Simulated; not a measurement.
# (AlN)2(MgO)2 [0001] superlattice, started as wurtzite: the cell at rest, part 2 of 2

Aim: bring (AlN)2(MgO)2 [0001] superlattice, started as wurtzite to small forces and stress, as phonons need.

DFT PBE, scalar-relativistic, plane waves, PAW.

So far. Step 2 (A coarse first look): The coarse mesh shows no gap and a pressure of 8.1 GPa. The relaxed cell has a = 3.419, c = 8.614 Å (conventional setting).

The structure was built from a prototype and need not be the compound's stable phase.

## 5. Tight relaxation

Phonons need a cell at rest on their own settings, so the relaxation is repeated with tight tolerances on forces and stress, using the mesh and the filling of the phonon run that follows.

The input, input.yaml:

```yaml
crystal:
  lattice:
    - [3.4189084586, 0.0, 0.0]
    - [-1.7094542293, 2.9608615783, 0.0]
    - [0.0, 0.0, 8.6137619916]
  atoms:
    - { symbol: Al, position: [0.3333333333, 0.6666666667, -0.0285163606] }
    - { symbol: Al, position: [0.6666666667, 0.3333333333, 0.239988967] }
    - { symbol: Mg, position: [0.3333333333, 0.6666666667, 0.4610159388] }
    - { symbol: Mg, position: [0.6666666667, 0.3333333333, 0.7039371331] }
    - { symbol: "N", position: [0.3333333333, 0.6666666667, 0.1922317625] }
    - { symbol: "N", position: [0.6666666667, 0.3333333333, 0.4614390521] }
    - { symbol: O, position: [0.3333333333, 0.6666666667, 0.7550523823] }
    - { symbol: O, position: [0.6666666667, 0.3333333333, 0.9648511248] }
kpoints:
  mp_grid: { grid: [9, 9, 4] }
hamiltonian:
  xc: pbe
scf:
  occupations: { method: fixed }
output:
  forces: true
  stress: true
  eigenvalues: true
  write_density: true
  write_potential: true
  elf: true
  volumetric_format: npy
relax:
  adjacent_minimum: "off"
  f_tol: 0.001
  max_steps: 60
  cell: { stress_tol: 0.01 }
```

On the command line:

```
$ dft run input.yaml --threads 4 --pin off --max-ram 14336MiB --backend cpu --events-out ev --progress --plain --runs-dir out
```

Numbers of over 12 decimals in the logs are rounded to 6 here.

The program printed:

```text
[...]
Crystal: 8 atoms, lattice volume = 87.196 Å³
Basis set: ecut = 420 eV, 1709 PW (Γ), exchange–correlation on 48×48×120 points (8 copies of the dense FFT grid, shifted against one another)
Bands: 32, of which v1, the nominal top of the filled ones, is band 24 counted from 1 (23 counted from 0)
Symmetry: 6 space group operations
[...]
k-points: 43 of 324 (time reversal used)
[...]
atoms:
    - { symbol: Al, position: [0.333333, 0.666667, -0.028492] }
    - { symbol: Al, position: [0.666667, 0.333333, 0.239931] }
    - { symbol: Mg, position: [0.333333, 0.666667, 0.460863] }
    - { symbol: Mg, position: [0.666667, 0.333333, 0.703858] }
    - { symbol: N, position: [0.333333, 0.666667, 0.192259] }
    - { symbol: N, position: [0.666667, 0.333333, 0.461428] }
    - { symbol: O, position: [0.333333, 0.666667, 0.755155] }
    - { symbol: O, position: [0.666667, 0.333333, 0.964999] }
[key lines of the parts left out:]
SCF converged after 10 iterations
Free energy (F): -6834.740856 eV
Fermi energy:    7.662158 eV
P = ⅓ Tr σ = -0.0001 GPa (-0.001 kbar)
```

Wall time 33 s (4 threads of Arm Neoverse V1, shared host); peak memory 0.44 GiB; 2.1 min of CPU time.

Little changed from the start: no atom moved by 0.005 Å and no cell edge by 0.1 %.

Numbers from this step:

- pressure: -8.13e-5 GPa

Valence density in the ac plane at fractional y = 0.333, with atoms of Al and Mg and N and O within 0.2 Å of it. It is the smooth field of the valence electrons, not physical close to the nuclei.

Ten steps, logarithmic in the rise over the least value, from '0' (0 e/Å³) to '9' (25 e/Å³), each cell a mean:
```
10000135677542
00000124566531
00000012343211
00000001111100
01110000111000
11111002566310
01111015899731
00000015898620
00000002454200
00000001111100
00000012233211
00000123455431
10000134555532
10000124555432
00000112343321
00000011222110
00000000000000
11111100000000
11111110000001
11111110000001
11111000000000
00000000111100
00000012333211
00000124566431
```
Columns run along a (3.4 Å), rows up along c (8.6 Å). Atoms in or near the plane, at fractional coordinates: Al at (0.67, 0.24), Mg at (0.67, 0.70), N at (0.67, 0.46), O at (0.67, 0.96).

Electrostatic potential energy in the ac plane at fractional y = 0.333, with atoms of Al and Mg and N and O within 0.2 Å of it. With pseudopotentials it is smooth inside the atoms' cores, unlike the true potential.

Ten even steps from '_' (-51 eV) to '@' (10 eV), each cell a mean:
```
%%%%%%%%%%@@%%==::__..--##@@
@@%%%%%%@@@@@@**--::--++%%@@
@@@@@@@@@@@@@@@@%%####@@@@@@
@@@@@@@@@@@@@@@@@@@@@@@@@@@@
@@@@@@@@@@@@@@%%%%####%%@@@@
@@@@@@@@@@@@%%**--::::++##%%
@@@@@@@@@@@@##--______..++%%
@@@@@@@@@@@@##==______::**%%
@@@@@@@@@@@@%%##++====**%%@@
@@@@@@@@@@@@@@@@%%%%%%@@@@@@
@@@@@@@@@@@@@@@@@@%%%%@@@@@@
@@@@@@@@@@@@@@##==::--**@@@@
@@@@@@@@@@@@@@==..____--##@@
@@@@@@@@@@@@@@**::....++%%@@
@@@@@@@@@@@@@@@@##**##%%@@@@
@@@@@@@@@@@@@@%%%%##%%%%@@@@
@@@@@@@@@@@@%%############%%
@@@@@@@@@@%%####%%%%%%##**%%
@@@@@@@@@@%%####%%%%%%##**%%
@@@@@@@@@@@@%%##**##****##%%
@@@@@@@@@@@@@@%%%%####%%@@@@
@@@@@@@@@@@@@@@@@@@@@@@@@@@@
@@@@@@@@@@@@@@@@%%%%%%@@@@@@
@@%%%%%%%%@@@@##==----++%%@@
```
Columns run along a (3.4 Å; values clipped at the 3rd and 97th percentile), rows up along c (8.6 Å). Atoms in or near the plane, at fractional coordinates: Al at (0.67, 0.24), Mg at (0.67, 0.70), N at (0.67, 0.46), O at (0.67, 0.96).

ELF in the ac plane at fractional y = 0.333, with atoms of Al and Mg and N and O within 0.2 Å of it. It is the smooth field of the valence electrons, not physical close to the nuclei.

Ten even steps from '_' (0.02) to '@' (0.83), each cell a mean:
```
++::__..==##@@@@##--++@@@@%%
==..__..--++%%@@@@%%%%@@@@##
..........::==%%@@@@@@%%**--
..::----......::==++==--....
--++****==::______________..
++######**::__..--====::__..
==######++..__====::--==::__
..======::____--==----==..__
__........____..::--::..____
..______..::----------------
==..____::**%%@@@@@@@@@@%%##
++..____--##@@@@%%##%%@@@@@@
==______::##@@@@++..::%%@@@@
==______::##@@@@##++**@@@@%%
--..____::++%%@@@@@@@@@@%%##
::..__....--++##%%%%%%%%**==
::::--::::::::::::::::::::::
**********++--__________..==
%%%%%%%%%%##++__________--##
############++..______..--**
==++****++==::..........::--
::--==--::....::==++==--....
..........::--##%%@@@@##++::
--..__..::++%%@@@@%%@@@@@@**
```
Columns run along a (3.4 Å), rows up along c (8.6 Å). Atoms in or near the plane, at fractional coordinates: Al at (0.67, 0.24), Mg at (0.67, 0.70), N at (0.67, 0.46), O at (0.67, 0.96).

The largest force component left is 0.17 meV/Å and the pressure is 0.000 GPa, within the tolerances set. The cell now holds 10.90 Å³/atom.

## 6. What came out

- space group after relaxation (within 0.01 Å): P3m1
- lattice constant a: 3.419 Å
- lattice constant b: 3.419 Å
- lattice constant c: 8.615 Å
- volume per atom: 10.9 Å³
- gap on the k-mesh: 1.93 eV

The largest force component left is 0.17 meV/Å and the pressure is 0.000 GPa, within the tolerances set. The cell now holds 10.90 Å³/atom. The relaxation keeps the symmetry of its start, so it says nothing on stability against lower symmetry. The starting cell was built on a prototype and not taken from a measurement, so the phase need not exist.

[Logs are printed without paths, hosts, clocks, repeated set-up lines and the standing remarks that a program may print on its own settings, such as how far it seeks lower states.]

[Hosts, paths, dates, database ids (printed as entryN), source tags and the programs' standing remarks are cut or masked in the printed files.]
